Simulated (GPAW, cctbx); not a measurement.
## Reading charge transfer from structure factors

Mn3CuN, Pm-3m (no. 221), a = 3.8327 Å, b = 3.8327 Å, c = 3.8327 Å, α = 90.00°, β = 90.00°, γ = 90.00°.

| atom | mult. | x | y | z |
| --- | --- | --- | --- | --- |
| Cu1 | 1 | 0 | 0 | 0 |
| Mn1 | 3 | 0 | 1/2 | 1/2 |
| N1 | 1 | 1/2 | 1/2 | 1/2 |

The structure was built from the perovskite structure type, with a starting volume within about 10 % of a database entry's, and then relaxed; it need not be the stable form.

Absolute values of the static structure factors of the conventional cell from DFT (PBE, GPAW) against free spherical atoms, in electrons:

```csv
hkl,d (Å),free atoms,crystal
010,3.833,1.17,1.52
011,2.710,9.28,9.25
111,2.213,72.44,72.03
020,1.916,75.59,75.50
021,1.714,0.74,0.51
121,1.565,6.92,6.89
022,1.355,61.46,61.42
122,1.278,1.03,0.97
030,1.278,1.03,1.12
031,1.212,5.70,5.59
```

**Question.** Which way does charge move, and which reflections show it best?

Project each element's phase sum on the total phase. |F| rises if density moves to atoms that scatter in phase and falls if it moves to atoms that scatter against it; the rule is for low angles, since changes of shape take over beyond. Where all elements are in phase the terms compete, and the compactness of the donor's and the acceptor's density matters too.

| hkl | Cu in phase | Mn in phase | N in phase | change (e) | (%) |
| --- | --- | --- | --- | --- | --- |
| 010 | -1.0 | +1.0 | +1.0 | +0.35 | +29.9 |
| 011 | +1.0 | -1.0 | +1.0 | -0.03 | -0.3 |
| 111 | +1.0 | +3.0 | -1.0 | -0.41 | -0.6 |
| 020 | +1.0 | +3.0 | +1.0 | -0.09 | -0.1 |
| 021 | +1.0 | -1.0 | -1.0 | -0.22 | -30.4 |
| 121 | +1.0 | -1.0 | +1.0 | -0.03 | -0.4 |
| 022 | +1.0 | +3.0 | +1.0 | -0.04 | -0.1 |
| 122 | +1.0 | -1.0 | -1.0 | -0.06 | -5.7 |

Low-angle reflections that set elements apart and change by more than 0.05 e: 010, 111 and 021 (011 hardly moves and tells little). The signs fit a gain of density on N and a loss on Cu and Mn. The best witness is 021, -30.4 %, where N enters with -1.0. The real-space density agrees: Voronoi charges Cu +0.17, Mn +0.05, N -0.32 e. The shortest bond, Mn–N, has Δρ = +0.04 e/Å³ at its midpoint, low for a shared bond; with the charge transfer this is a polar contact. Limits: a ferromagnetic start is the only order tried, and the real ground state may be antiferromagnetic or insulating; no Hubbard U on Cu and Mn.

Run times and hardware (Mn3CuN), on shared hosts:

| program | run | level | atoms | k-mesh | cutoff | hardware | wall time |
| --- | --- | --- | --- | --- | --- | --- | --- |
| GPAW | relaxation | PBE, spin-polarised | 5 | 5×5×5 | 900 eV | 4 MPI ranks of Arm Neoverse N1 | 3.6 min |
| GPAW | SCF and density | PBE, spin-polarised | 5 | 6×6×6 | 550 eV | 4 MPI ranks of Arm Neoverse N1 | 67 s |
| cctbx | structure factors | – | – | – | – | 1 thread of Arm Neoverse N1 | 0.61 s |

Each time is that of one step. Some steps read the files of earlier runs, which need not all be listed here.

[Outputs are excerpts: Python notices, other lines and further rows are left out; steps that failed or that the build refused (PBEsol, TPSS) are not shown.]

[Logs are printed without paths, hosts, clocks, repeated set-up lines and the standing remarks that a program may print on its own settings, such as how far it seeks lower states.]
